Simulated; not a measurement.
# Calculated records

```cif
data_ni9n
_symmetry_space_group_name_H-M 'P 1'
_symmetry_Int_Tables_number 1
_cell_length_a 3.5200
_cell_length_b 4.9780
_cell_length_c 22.0780
_cell_angle_alpha 90.000
_cell_angle_beta 90.000
_cell_angle_gamma 90.000
_cell_volume 386.87
loop_
_atom_site_label
_atom_site_type_symbol
_atom_site_fract_x
_atom_site_fract_y
_atom_site_fract_z
_atom_site_occupancy
Ni1 Ni 0.00000 0.00000 0.38500 1
Ni2 Ni 0.00000 0.50000 0.38500 1
Ni3 Ni 0.50000 0.25000 0.44137 1
Ni4 Ni 0.50000 0.75000 0.44137 1
Ni5 Ni 0.00000 0.00000 0.48938 1
Ni6 Ni 0.00000 0.50000 0.49486 1
Ni7 Ni 0.50000 0.25981 0.54809 1
Ni8 Ni 0.50000 0.74019 0.54809 1
Ni9 Ni 0.00000 0.00000 0.59930 1
N10 N 0.50000 0.00000 0.60360 1
_calc_subject 'Simulated STM of Ni(110)-(2x1)-N added row'
_calc_method 'plane-wave DFT, LDA, built-in PAW; Tersoff-Hamann images (and 3 further levels or steps)'
_calc_program 'unnamed code'
_calc_settings_of_one_run 'cutoff 420 eV, 18×12×1 k-mesh, Fermi-Dirac occupations, smearing width 0.05 eV, collinear spin, surface Ni(110)-(2x1)-N added row, biases (-0.3, -1, -2, 0.3, 1, 2) V, heights (3.5) Å, starting moments 0.7 0.7 0.7 0.7 0.7 0.7 0.7 0.7 0.7 0 μB'
_calc_cost '6 runs, 27 min in all on 8 threads of Arm Neoverse V1, shared host (the runs of this entry)'
_calc_notes 'The run is spin-polarised, with a total moment of 4.37 μB a cell (absolute 4.80). The program’s warnings: xc potential rough in thin density. The in-plane cell was held at the value typed in, not relaxed.'
_calc_work_function '5.39 eV'
_calc_filled_states_sample_bias_minus_0p3_v_setpoint_the_mean_density_at_3p5_a 'corrugation 0.87 Å, highest over Ni'
_calc_filled_states_sample_bias_minus_1_v_setpoint_the_mean_density_at_3p5_a 'corrugation 0.75 Å, highest over Ni'
_calc_filled_states_sample_bias_minus_2_v_setpoint_the_mean_density_at_3p5_a 'corrugation 0.67 Å, highest over Ni'
_calc_empty_states_sample_bias_plus_0p3_v_setpoint_the_mean_density_at_3p5_a 'corrugation 0.90 Å, highest over Ni'
_calc_empty_states_sample_bias_plus_1_v_setpoint_the_mean_density_at_3p5_a 'corrugation 0.79 Å, highest over Ni'
_calc_empty_states_sample_bias_plus_2_v_setpoint_the_mean_density_at_3p5_a 'corrugation 0.80 Å, highest over Ni'
```

[Logs are printed without paths, hosts, clocks, repeated set-up lines and the standing remarks that a program may print on its own settings, such as how far it seeks lower states.]

[Hosts, paths, dates, database ids (printed as entryN), source tags and the programs' standing remarks are cut or masked in the printed files.]
